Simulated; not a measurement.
# Generalised stacking fault on (110) of a KCl-RbCl solid solution (80 atoms): cheaper and dearer calculations compared

One fixed geometry of generalised stacking fault on (110) of a KCl-RbCl solid solution (80 atoms) is solved on a ladder of settings. A setting counts as converged where the r.m.s. difference of forces stays under 1 % of the r.m.s. force.

Calculated with an electronic-structure code; Kohn-Sham DFT, PBE, PAW (set soft_2), plane waves.

**1. Set-up**

The cell holds 80 atoms: 13 Rb, 40 Cl and 27 K. Its edges and angles: a = 7.339 Å, b = 10.379 Å, c = 26.113 Å, α = 90.0°, β = 86.0°, γ = 90.0°. It derives from KCl and RbCl. CsCl-type KCl lattice (a = 3.6697 Å, the value set for the mixture), cell with z along [110], 2 x 2 x 5 periods; the third cell vector is tilted by 0.500 of [001] and lengthened by 0.1 Å, so the cell holds one fault; displaced by a Gaussian of 0.01 Å; 13 of 40 K sites given to Rb at random (lattice constant by Vegard's rule between KCl and RbCl).

Limits known from the start: The host structure and its lattice constant were typed by rule, without a check against the phase diagram.

**2. Plane-wave single point**

This run is the reference for what follows, at a cutoff of 420 eV.

The input, input.yaml:

```yaml
crystal:
  lattice:
    - [7.3394, 0.0, 0.0]
    - [0.0, 10.37948, 0.0]
    - [1.83485, 0.0, 26.0487]
  atoms:
    - { symbol: Rb, position: [0.75024, 0.00092, 0.99566] }
    - { symbol: Cl, position: [0.22457, 0.00062, 0.09925] }
    - { symbol: K, position: [0.25159, 0.99894, 0.99608] }
    - { symbol: Cl, position: [0.72647, 0.9991, 0.09992] }
    - { symbol: K, position: [0.74869, 0.49869, 0.99572] }
    - { symbol: Cl, position: [0.22666, 0.49817, 0.09923] }
    - { symbol: K, position: [0.24853, 0.49943, 0.99551] }
    - { symbol: Cl, position: [0.72815, 0.49891, 0.09929] }
    - { symbol: K, position: [0.97671, 0.25071, 0.09866] }
    - { symbol: Cl, position: [0.20152, 0.24935, 0.19882] }
    - { symbol: Rb, position: [0.47521, 0.24975, 0.0991] }
    - { symbol: Cl, position: [0.70188, 0.24953, 0.19853] }
    - { symbol: K, position: [0.95228, 0.99888, 0.19899] }
    - { symbol: Cl, position: [0.17611, 0.00132, 0.29812] }
    - { symbol: Rb, position: [0.45009, 0.00078, 0.19902] }
    - { symbol: Cl, position: [0.67573, 0.99887, 0.29884] }
    - { symbol: K, position: [0.97378, 0.74814, 0.09963] }
    - { symbol: Cl, position: [0.1992, 0.75033, 0.19914] }
    - { symbol: K, position: [0.47671, 0.75142, 0.09866] }
    - { symbol: Cl, position: [0.70144, 0.74958, 0.1989] }
    - { symbol: K, position: [0.94998, 0.50196, 0.19937] }
    - { symbol: Cl, position: [0.17515, 0.49997, 0.29846] }
    - { symbol: K, position: [0.45032, 0.50155, 0.19845] }
    - { symbol: Cl, position: [0.6761, 0.49973, 0.29901] }
    - { symbol: K, position: [0.92371, 0.24855, 0.29879] }
    - { symbol: Cl, position: [0.14991, 0.25023, 0.39814] }
    - { symbol: K, position: [0.42662, 0.24952, 0.29866] }
    - { symbol: Cl, position: [0.64811, 0.25172, 0.39778] }
    - { symbol: Rb, position: [0.89782, 0.99859, 0.39799] }
    - { symbol: Cl, position: [0.12532, 0.00269, 0.49788] }
    - { symbol: Rb, position: [0.39738, 0.00218, 0.39826] }
    - { symbol: Cl, position: [0.62589, 0.99894, 0.49801] }
    - { symbol: K, position: [0.92542, 0.74991, 0.29759] }
    - { symbol: Cl, position: [0.14876, 0.75149, 0.3978] }
    - { symbol: Rb, position: [0.4254, 0.75012, 0.2985] }
    - { symbol: Cl, position: [0.65075, 0.7496, 0.39834] }
    - { symbol: K, position: [0.90112, 0.50076, 0.39757] }
    - { symbol: Cl, position: [0.12294, 0.49905, 0.49769] }
    - { symbol: K, position: [0.40129, 0.49924, 0.39807] }
    - { symbol: Cl, position: [0.62476, 0.50026, 0.49752] }
    - { symbol: Rb, position: [0.87584, 0.24981, 0.49807] }
    - { symbol: Cl, position: [0.09927, 0.24918, 0.5978] }
    - { symbol: K, position: [0.3763, 0.25017, 0.49754] }
    - { symbol: Cl, position: [0.60166, 0.24835, 0.59776] }
    - { symbol: K, position: [0.85147, 0.99892, 0.59714] }
    - { symbol: Cl, position: [0.07744, 0.99979, 0.6969] }
    - { symbol: K, position: [0.35405, 0.99889, 0.59774] }
    - { symbol: Cl, position: [0.57409, 0.00089, 0.6967] }
    - { symbol: K, position: [0.87734, 0.75044, 0.49765] }
    - { symbol: Cl, position: [0.10015, 0.74896, 0.59783] }
    - { symbol: K, position: [0.37821, 0.75048, 0.49779] }
    - { symbol: Cl, position: [0.59993, 0.74877, 0.59786] }
    - { symbol: K, position: [0.85041, 0.49884, 0.59711] }
    - { symbol: Cl, position: [0.07554, 0.4991, 0.69631] }
    - { symbol: Rb, position: [0.35084, 0.49942, 0.59705] }
    - { symbol: Cl, position: [0.57493, 0.50057, 0.69699] }
    - { symbol: Rb, position: [0.82638, 0.25001, 0.69702] }
    - { symbol: Cl, position: [0.04894, 0.24898, 0.79682] }
    - { symbol: K, position: [0.32558, 0.24964, 0.69698] }
    - { symbol: Cl, position: [0.55212, 0.25107, 0.79683] }
    - { symbol: K, position: [0.80206, 0.00029, 0.79629] }
    - { symbol: Cl, position: [0.02515, 0.9996, 0.89657] }
    - { symbol: K, position: [0.30221, 0.00109, 0.79594] }
    - { symbol: Cl, position: [0.52676, 0.00119, 0.896] }
    - { symbol: Rb, position: [0.82386, 0.74889, 0.69675] }
    - { symbol: Cl, position: [0.04785, 0.74988, 0.79577] }
    - { symbol: K, position: [0.32781, 0.74961, 0.69764] }
    - { symbol: Cl, position: [0.55127, 0.74917, 0.79655] }
    - { symbol: Rb, position: [0.79991, 0.50013, 0.79658] }
    - { symbol: Cl, position: [0.02781, 0.50137, 0.89549] }
    - { symbol: Rb, position: [0.30243, 0.50019, 0.79643] }
    - { symbol: Cl, position: [0.52794, 0.49923, 0.89666] }
    - { symbol: K, position: [0.7742, 0.24854, 0.89646] }
    - { symbol: Cl, position: [0.00198, 0.24951, 0.99587] }
    - { symbol: K, position: [0.27701, 0.24925, 0.89615] }
    - { symbol: Cl, position: [0.50016, 0.2492, 0.99604] }
    - { symbol: K, position: [0.77702, 0.74971, 0.89558] }
    - { symbol: Cl, position: [7.0e-05, 0.74949, 0.99572] }
    - { symbol: Rb, position: [0.27753, 0.75033, 0.89632] }
    - { symbol: Cl, position: [0.50337, 0.75161, 0.99571] }
kpoints:
  mp_grid: { grid: [2, 1, 1] }
hamiltonian:
  xc: pbe
scf:
  occupations: { method: fermi_dirac, width: 0.025 }
output:
  forces: true
  stress: true
  populations: true
  dos:
    method: { smearing: { sigma: 0.08 } }
    de: 0.1
    projected: { site_lists: { Cl: [Cl], K: [K], Rb: [Rb] } }
  eigenvalues: true
  write_density: true
  write_potential: true
  volumetric_format: npy
```

Launch:

```sh
$ dft run input.yaml --threads 8 --pin off --max-ram 15872MiB --backend cpu --events-out ev --progress --plain --runs-dir out
```

Numbers of over 12 decimals in the logs are rounded to 6 here.

Log:

```text
Engine: dft, aarch64-unknown-linux-gnu
Pseudopotentials: kind: paw
Pseudopotential: Rb, paw, valence charge 9, recommended cutoff 420 eV (normal), Rb.paw
Pseudopotential: Cl, paw, valence charge 7, recommended cutoff 420 eV (normal), Cl.paw
Pseudopotential: K, paw, valence charge 9, recommended cutoff 420 eV (normal), K.paw
[... 5 lines on functional and potentials left out ...]
Crystal: 80 atoms, lattice volume = 1984.368 Å³
Basis set: ecut = 420 eV, 38807 PW (Γ), exchange–correlation on 100×144×360 points (8 copies of the dense FFT grid, shifted against one another)
Bands: 400, of which v1, the nominal top of the filled ones, is band 320 counted from 1 (319 counted from 0)
Symmetry: 1 space group operations
Space group: P1 (ITA 1), of the structure as read, at distance tolerance 1.3e-4 Å
k-points: 2
[... 7 lines on functional and potentials left out ...]
Initial density: superposition of atomic densities (neutral atoms: chi_scale 0, normalization atom), corrected by the library's trained network
Initial wavefunctions: pseudopotential atomic-orbital guess
Functional: x = pbe(κ = 0.804, μ = 0.219515), c = pbe(β = 0.066725)
SCF iter   1: F=—  HF=-127320.149843 eV  |F-HF|=—  |Δ(HF+E_count)|=         —  Δρ=4.09e-4  dr2=1.42e-2  ethr=1.77e-3  ⟨swp⟩=12.0  Hψ=4848  notcnv=0  defer=36
preconditioner: auto → Resta (q_TF=auto, 2.259 Å⁻¹)  ε∞=2.9  [insulator: Δε(μ)=5.499 eV  Ē_g=14.316 eV  σ=0.025 eV  W_gap=1.00  n_scr=398 (ndim 8)  ℏωp=19.7 eV  f_vac=0.003  D(μ)=0.00/eV (n_scr^D=0)  ε∞_Penn≈2.9]
SCF iter   2: F=—  HF=-127320.123366 eV  |F-HF|=—  |Δ(HF+E_count)|=   2.65e-2  Δρ=2.26e-4  dr2=3.66e-3  ethr=2.22e-6  ⟨swp⟩=3.0  Hψ=1391  notcnv=0  defer=89
SCF iter   3: F=—  HF=-127320.122082 eV  |F-HF|=—  |Δ(HF+E_count)|=   1.28e-3  Δρ=1.03e-4  dr2=3.36e-4  ethr=5.72e-7  ⟨swp⟩=2.0  Hψ=1138  notcnv=0  defer=89
SCF iter   4: F=—  HF=-127320.122004 eV  |F-HF|=—  |Δ(HF+E_count)|=   7.78e-5  Δρ=3.74e-5  dr2=3.13e-5  ethr=5.25e-8  ⟨swp⟩=3.0  Hψ=1134  notcnv=0  defer=89
SCF iter   5: F=—  HF=-127320.120594 eV  |F-HF|=—  |Δ(HF+E_count)|=   1.41e-3  Δρ=8.03e-6  dr2=1.25e-6  ethr=4.90e-9  ⟨swp⟩=2.0  Hψ=1398  notcnv=0  defer=130
SCF iter   6: F=—  HF=-127320.120595 eV  |F-HF|=—  |Δ(HF+E_count)|=   8.65e-7  Δρ=2.29e-6  dr2=1.46e-7  ethr=1.95e-10  ⟨swp⟩=2.0  Hψ=1217  notcnv=0  defer=130
SCF iter   7: F=-127320.120595 eV  HF=-127320.120595 eV  |F-HF|=4.37e-10  |Δ(HF+E_count)|=   3.35e-9  Δρ=7.68e-7  dr2=8.75e-9  ethr=1.56e-11  ⟨swp⟩=18.0  Hψ=6611  notcnv=0
SCF 1 converged in 7 iterations: F = -127320.120595 eV  dr2 = 8.75e-9
  greatest PAW one-centre occupation: 0.988 electrons in one spin orbital (limit 2), on the K atom at site 8 (counted from 0), in its partial waves of l = 0
SCF converged after 7 iterations
Free energy (F): -127320.120595 eV
Harris-Foulkes:  -127320.120595 eV  (|F-HF|=4.37e-10)
Internal energy: -127320.120595 eV  (E = F + TS)
E sigma→0 (E₀):  -127320.120595 eV
Fermi energy:    6.424205 eV
--- Per-component energies (eV) ---
  E_band       = -3488.007022
  E_kinetic    = 15945.221125
  E_local      = -27233.201807  (includes V_loc(G=0)·N_el)
  E_nonlocal   = 3740.169815
  E_hartree    = 8209.133063
  E_xc         = -9711.549059
  E_vxc        = -11218.936968  (∫ρ·V_xc dr)
  E_paw        = -81520.704054  (= ΣΔE_a)
  E_vpaw       = -1139.521491  (= ΣTr[D̂ρ^β])
  E_aug_tail   = 0.003472  (compensation charges beyond the density's cutoff)
  E_ewald      = -36749.193149
  E_smearing   = -0.000000  (= −TS)
  E_closure    = 0.000000  (closes the sum)
  Σ components = -127320.120595   (vs F -127320.120595, Δ=0.00e0)
--- Forces (eV/Å), atoms counted from 1 ---
  atom   1  Rb     0.03785547    -0.02551682    -1.23767479
  atom   2  Cl    -0.16536854    -0.16095368     0.65389571
  atom   3  K     -0.02797301     0.00061542    -0.92889226
  atom   4  Cl     0.17769206    -0.12607616     1.22214486
  atom   5  K      0.02475755     0.03185675    -0.88933648
  atom   6  Cl    -0.07246328     0.19590975     0.73435607
  atom   7  K      0.00508819     0.02480178    -0.85318800
  atom   8  Cl     0.05748862     0.15343544     0.74514661
  atom   9  K     -0.00368956    -0.01072313     1.02586680
  atom  10  Cl    -0.21027271     0.17114492     0.14410193
  atom  11  Rb     0.03083856     0.01031381     1.46132780
  atom  12  Cl     0.18445306     0.15032187     0.16144502
  atom  13  K     -0.03131249     0.04893346    -0.00733633
  atom  14  Cl    -0.19976578     0.09067088    -0.08482374
[...]
atom  79  Rb    -0.02580293     0.02457798    -0.02083505
  atom  80  Cl    -0.03738192    -0.17578825    -0.69519630
  max |Σ_I F_I| component: 4.01e-5 eV/Å
--- Stress (GPa, compression-positive) ---
        5.184462       0.007831       0.004343
        0.007831       4.668084      -0.003080
        0.004343      -0.003080       6.600025
  P = ⅓ Tr σ = 5.4842 GPa (54.842 kbar)
--- Band table (eV) ---
  k-point 0: bands = ["-24.1640", "-24.1626", "-24.1588", "-24.1551", [... 384 levels ...], "12.0823", "12.0922", "12.1375", "12.2189", "12.2344", "12.2463", "12.2625", "12.2735", "12.2842", "12.2895", "12.3110", "12.3213"]
  k-point 1: bands = ["-24.1633", "-24.1611", "-24.1565", "-24.1501", [... 384 levels ...], "12.1030", "12.1083", "12.1478", "12.1669", "12.2051", "12.2362", "12.2484", "12.2662", "12.2864", "12.3018", "12.3374", "12.3427"]
--- Löwdin populations: 80 sites ---
  site symbol       q [e]
     0     Rb      8.1931
     1     Cl      7.6979
     2      K      8.2458
[...]
79     Cl      7.6989
  spilling = 0.004386 (of n_electrons = 640.000000)
```

Elapsed: 43 s, on 8 threads of Arm Neoverse V2, shared host; peak memory 6.8 GiB; 5.4 min of CPU time.

Reading the cycles: dr2 is the Hartree energy of the density residual (eV), the measure of convergence; HF is the Harris–Foulkes estimate of the energy, which meets the free energy F at convergence.

Numbers from this run:

* free energy: -127320.1206 eV
* free energy per atom: -1591.5015 eV/atom
* SCF cycles: 7
* pressure: 5.484 GPa
* r.m.s. force component: 0.2741 eV/Å
* longest force: 1.581 eV/Å
* Fermi energy: 6.424 eV
* gap (highest filled to lowest empty level): 5.502 eV
* spilling of the projection: 0.004386

The r.m.s. force component of 0.27 eV/Å and the pressure of 5.5 GPa set the scale for the differences below.

**3. Functional LDA**

LDA has no gradient correction and tends to overbind.

This step: Kohn-Sham DFT, LDA, PAW (set soft_2), plane waves.

input.yaml, the sections that differ from step 2:

```yaml
hamiltonian:
  xc: lda
output:
  forces: true
  stress: true
  populations: intrinsic
  dos:
    method: { smearing: { sigma: 0.08 } }
    de: 0.1
    projected: { site_lists: { Cl: [Cl], K: [K], Rb: [Rb] } }
  eigenvalues: true
# crystal, kpoints, scf: as in step 2
```

Log:

```text
[...]
Crystal: 80 atoms, lattice volume = 1984.368 Å³
Basis set: ecut = 420 eV, 38807 PW (Γ)
Bands: 400, of which v1, the nominal top of the filled ones, is band 320 counted from 1 (319 counted from 0)
Symmetry: 1 space group operations
[...]
k-points: 2
[...]
SCF iter   1: F=—  HF=-123536.213773 eV  |F-HF|=—  |Δ(HF+E_count)|=         —  Δρ=7.09e-3  dr2=9.85e-1  ethr=1.77e-3  ⟨swp⟩=13.0  Hψ=4736  notcnv=0  defer=17
[...]
SCF iter   6: F=—  HF=-123535.870130 eV  |F-HF|=—  |Δ(HF+E_count)|=   1.35e-3  Δρ=3.99e-6  dr2=3.45e-7  ethr=8.40e-10  ⟨swp⟩=2.0  Hψ=1431  notcnv=0  defer=150
SCF iter   7: F=-123535.870130 eV  HF=-123535.870130 eV  |F-HF|=6.01e-9  |Δ(HF+E_count)|=   3.39e-8  Δρ=1.01e-6  dr2=2.41e-8  ethr=1.56e-11  ⟨swp⟩=13.0  Hψ=4461  notcnv=0
SCF 1 converged in 7 iterations: F = -123535.870130 eV  dr2 = 2.41e-8
[...]
SCF converged after 7 iterations
Free energy (F): -123535.870130 eV
[...]
Internal energy: -123535.870130 eV  (E = F + TS)
E sigma→0 (E₀):  -123535.870130 eV
Fermi energy:    5.936845 eV
[...]
Σ components = -123535.870130   (vs F -123535.870130, Δ=0.00e0)
--- Forces (eV/Å), atoms counted from 1 ---
  atom   1  Rb     0.03349651    -0.02441548    -1.18787942
  atom   2  Cl    -0.13714427    -0.13308331     0.62321937
  atom   3  K     -0.02493768    -0.00274156    -0.85775587
  atom   4  Cl     0.14876625    -0.10913857     1.16338557
[...]
atom  80  Cl    -0.03206007    -0.14248034    -0.66378604
  max |Σ_I F_I| component: 5.69e-6 eV/Å
--- Stress (GPa, compression-positive) ---
        0.877486       0.007564       0.002293
        0.007564       0.295681      -0.003055
        0.002293      -0.003055       2.070919
  P = ⅓ Tr σ = 1.0814 GPa (10.814 kbar)
--- Band table (eV) ---
[...]
--- intrinsic populations: 80 sites ---
  site symbol       q [e]
     0     Rb      8.2090
     1     Cl      7.7578
     2      K      8.2539
[...]
79     Cl      7.7586
  spilling = -0.000000 (of n_electrons = 640.000000)
```

Wall time 40 s (8 threads); peak memory 6.6 GiB.

Forces differ from the reference by 22 meV/Å r.m.s., 8.0 % of their size; the pressure by -4.4 GPa and the gap by -0.45 eV.

**4. Functional RPBE**

This functional strengthens the gradient correction of exchange, which tends to weaken binding against PBE.

This step: Kohn-Sham DFT, RPBE, PAW (set soft_2), plane waves.

input.yaml: that of step 3 with these lines changed.

```diff
@@ -10,3 +10,3 @@
 hamiltonian:
-  xc: lda
+  xc: rpbe
 scf:
@@ -16,3 +16,3 @@
   stress: true
-  populations: intrinsic
+  populations: true
   dos:
```

Log:

```text
[...]
Crystal: 80 atoms, lattice volume = 1984.368 Å³
Basis set: ecut = 420 eV, 38807 PW (Γ), exchange–correlation on 100×144×360 points (8 copies of the dense FFT grid, shifted against one another)
Bands: 400, of which v1, the nominal top of the filled ones, is band 320 counted from 1 (319 counted from 0)
Symmetry: 1 space group operations
[...]
k-points: 2
[...]
SCF iter   1: F=—  HF=-127666.874646 eV  |F-HF|=—  |Δ(HF+E_count)|=         —  Δρ=2.86e-3  dr2=1.65e-1  ethr=1.77e-3  ⟨swp⟩=12.0  Hψ=4858  notcnv=0  defer=36
[...]
SCF iter   6: F=—  HF=-127666.839346 eV  |F-HF|=—  |Δ(HF+E_count)|=   1.74e-5  Δρ=4.26e-6  dr2=4.66e-7  ethr=7.13e-10  ⟨swp⟩=2.0  Hψ=1255  notcnv=0  defer=143
SCF iter   7: F=-127666.839346 eV  HF=-127666.839346 eV  |F-HF|=5.53e-8  |Δ(HF+E_count)|=   4.33e-7  Δρ=1.23e-6  dr2=2.92e-8  ethr=1.56e-11  ⟨swp⟩=15.5  Hψ=4526  notcnv=0
SCF 1 converged in 7 iterations: F = -127666.839346 eV  dr2 = 2.92e-8
[...]
SCF converged after 7 iterations
Free energy (F): -127666.839346 eV
[...]
Internal energy: -127666.839346 eV  (E = F + TS)
E sigma→0 (E₀):  -127666.839346 eV
Fermi energy:    6.717771 eV
[...]
Σ components = -127666.839346   (vs F -127666.839346, Δ=0.00e0)
--- Forces (eV/Å), atoms counted from 1 ---
  atom   1  Rb     0.03951708    -0.02584202    -1.23930841
  atom   2  Cl    -0.17448614    -0.17167749     0.65770124
  atom   3  K     -0.02926648     0.00232486    -0.94649156
  atom   4  Cl     0.18685536    -0.13200818     1.22816555
[...]
atom  80  Cl    -0.03994380    -0.18853680    -0.69834070
  max |Σ_I F_I| component: 5.08e-5 eV/Å
--- Stress (GPa, compression-positive) ---
        7.575307       0.007734       0.005318
        0.007734       7.089522      -0.003014
        0.005318      -0.003014       9.066695
  P = ⅓ Tr σ = 7.9105 GPa (79.105 kbar)
--- Band table (eV) ---
[...]
--- Löwdin populations: 80 sites ---
  site symbol       q [e]
     0     Rb      8.1863
     1     Cl      7.7116
     2      K      8.2373
[...]
79     Cl      7.7125
  spilling = 0.004035 (of n_electrons = 640.000000)
```

The job ended after 41 s (8 threads; peak memory 6.8 GiB).

Forces differ from the reference by 6.2 meV/Å r.m.s., 2.3 % of their size; the pressure by +2.4 GPa and the gap by +0.33 eV.

**5. K-mesh 3×2×2**

Large cells are often run on few k-points; this run checks whether the reference had enough.

This step: Kohn-Sham DFT, PBE, PAW (set soft_2), plane waves.

input.yaml: that of step 4 with these lines changed.

```diff
@@ -8,5 +8,5 @@
 kpoints:
-  mp_grid: { grid: [2, 1, 1] }
+  mp_grid: { grid: [3, 2, 2] }
 hamiltonian:
-  xc: rpbe
+  xc: pbe
 scf:
```

Log:

```text
[...]
Crystal: 80 atoms, lattice volume = 1984.368 Å³
Basis set: ecut = 420 eV, 38807 PW (Γ), exchange–correlation on 100×144×360 points (8 copies of the dense FFT grid, shifted against one another)
Bands: 400, of which v1, the nominal top of the filled ones, is band 320 counted from 1 (319 counted from 0)
Symmetry: 1 space group operations
[...]
k-points: 8 of 12 (time reversal used)
[...]
SCF iter   1: F=—  HF=-127320.259037 eV  |F-HF|=—  |Δ(HF+E_count)|=         —  Δρ=4.42e-4  dr2=1.51e-2  ethr=1.77e-3  ⟨swp⟩=11.9  Hψ=17695  notcnv=0  defer=64
[...]
SCF iter   6: F=—  HF=-127320.228627 eV  |F-HF|=—  |Δ(HF+E_count)|=   9.60e-7  Δρ=2.36e-6  dr2=1.78e-7  ethr=2.12e-10  ⟨swp⟩=2.0  Hψ=4846  notcnv=0  defer=551
SCF iter   7: F=-127320.228627 eV  HF=-127320.228627 eV  |F-HF|=5.68e-10  |Δ(HF+E_count)|=   4.73e-9  Δρ=8.31e-7  dr2=9.73e-9  ethr=1.56e-11  ⟨swp⟩=12.9  Hψ=16159  notcnv=0
SCF 1 converged in 7 iterations: F = -127320.228627 eV  dr2 = 9.73e-9
[...]
SCF converged after 7 iterations
Free energy (F): -127320.228627 eV
[...]
Internal energy: -127320.228627 eV  (E = F + TS)
E sigma→0 (E₀):  -127320.228627 eV
Fermi energy:    6.431347 eV
[...]
Σ components = -127320.228627   (vs F -127320.228627, Δ=0.00e0)
--- Forces (eV/Å), atoms counted from 1 ---
  atom   1  Rb     0.03806642    -0.02579241    -1.23785781
  atom   2  Cl    -0.16398653    -0.16141618     0.65211888
  atom   3  K     -0.02780470     0.00076872    -0.92926078
  atom   4  Cl     0.17591978    -0.12619649     1.22018135
[...]
atom  80  Cl    -0.03586511    -0.17635435    -0.69330585
  max |Σ_I F_I| component: 3.61e-5 eV/Å
--- Stress (GPa, compression-positive) ---
        5.114275       0.007827       0.004342
        0.007827       4.631242      -0.003116
        0.004342      -0.003116       6.614923
  P = ⅓ Tr σ = 5.4535 GPa (54.535 kbar)
--- Band table (eV; the first three rows and the last of 8) ---
[...]
--- Löwdin populations: 80 sites ---
  site symbol       q [e]
     0     Rb      8.1919
     1     Cl      7.6991
     2      K      8.2446
[...]
79     Cl      7.7001
  spilling = 0.004403 (of n_electrons = 640.000000)
```

The job ended after 3.7 min (8 threads; peak memory 11 GiB; 29 min of CPU time).

The program notes that it cut back its work space to fit the memory limit.

Forces differ from the reference by 0.81 meV/Å r.m.s., 0.29 % of their size, well within a tolerance of 1 %; the energy by -1.4 meV/atom, the pressure by -0.031 GPa and the gap by -0.0066 eV. It took 3.7 min and 7 cycles; the reference's time can't be set against it, since the two runs asked for unlike analyses.

(Continued in part 2 of 3.)

[Logs are printed without paths, hosts, clocks, repeated set-up lines and the standing remarks that a program may print on its own settings, such as how far it seeks lower states.]

[Hosts, paths, dates, database ids (printed as entryN), source tags and the programs' standing remarks are cut or masked in the printed files.]
